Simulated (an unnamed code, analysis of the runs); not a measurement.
# (CH2)3 chain with amine ends, between Au electrodes: current against bias, fitted and tested on a withheld row

System: (CH2)3 chain with amine ends, between Au electrodes, 74 Au, 2 N, 3 C and 10 H in the cell. Electrodes: Au; the apex atoms were set 8.428 Å apart; the free molecule is NCCCN. Cell as run: a = 8.825, b = 8.825, c = 29.708 Å, angles 90.0, 90.0, 60.0°, 89 atoms. From the study “A homologous series of junctions, from (CH2)3 chain with amine ends, between Au (111) faces with adatoms”.

Method: DFT PBE, plane waves, PAW; relaxation of a junction, electrodes held but for their tips; Landauer integrals over the computed T(E), interpolated linearly between its energies (unnamed code). The program's warnings: xc potential rough in thin density. Semilocal functionals put a molecule's frontier levels too near the Fermi level, so conductances off resonance usually come out too high. The mesh of 4 × 4 points across the current is coarse: where the lead's channel count steps, T(E) can show bumps that belong to the mesh. The free region is short: held atoms still bear up to 0.6 eV/Å after a relaxation. Spin-orbit coupling is left out, which matters for the bands of heavy atoms.

Current from the zero-bias T(E). The two levels move by half the bias each and T(E) is held rigid.

Computed values, one withheld:

```csv
bias (V),current (μA)
0,0.0000
0.1,?
0.2,0.1105
0.3,0.1696
0.4,0.2349
0.5,0.3010
0.6,0.3565
0.7,0.4029
0.8,0.4477
```

**Question.** What current should the row at bias = 0.1 V hold? Fit a suitable law to the other rows.

**Law.** With a transmission fixed at zero bias and a window split evenly, the current is odd in the bias: the first term is the conductance and the next ones follow the change of the transmission across the window. In symbols, I = c1 V + c3 V³ + c5 V⁵, with current in μA.

**Fit.** Least squares on 7 rows gives c1 = 0.557113, c3 = 0.227533 and c5 = -0.355686.

```csv
bias (V),computed,fit,computed − fit
0.2,0.1105,0.11313,-0.00263
0.3,0.1696,0.17241,-0.00281
0.4,0.2349,0.23377,0.00113
0.5,0.3010,0.29588,0.00512
0.6,0.3565,0.35576,0.00074
0.7,0.4029,0.40824,-0.00534
0.8,0.4477,0.44564,0.00206
```

In this fit the linear term is a conductance of 0.00719 G₀ (G₀ = 77.48 μS).

**Prediction.** At bias = 0.1 V the law predicts 0.05594 μA. The computed value is 0.0546 μA, 0.00134 below the prediction. The row lies between zero, where the law vanishes, and the first fitted row, so this is an interpolation. The miss is smaller than the rms residual of the fit, 0.00329.

Run time: 4.1 min on 1 × NVIDIA GB200 (shared by up to 2 runs) with 16 threads of Arm Neoverse V2, shared host (unnamed code, SCF, transmission and DOS, PBE, H10Au74C3N2, 89 atoms, k-mesh 4×4×1, cutoff 420 eV).

[Logs are printed without paths, hosts, clocks, repeated set-up lines and the standing remarks that a program may print on its own settings, such as how far it seeks lower states.]

[Hosts, paths, dates, database ids (printed as entryN), source tags and the programs' standing remarks are cut or masked in the printed files.]
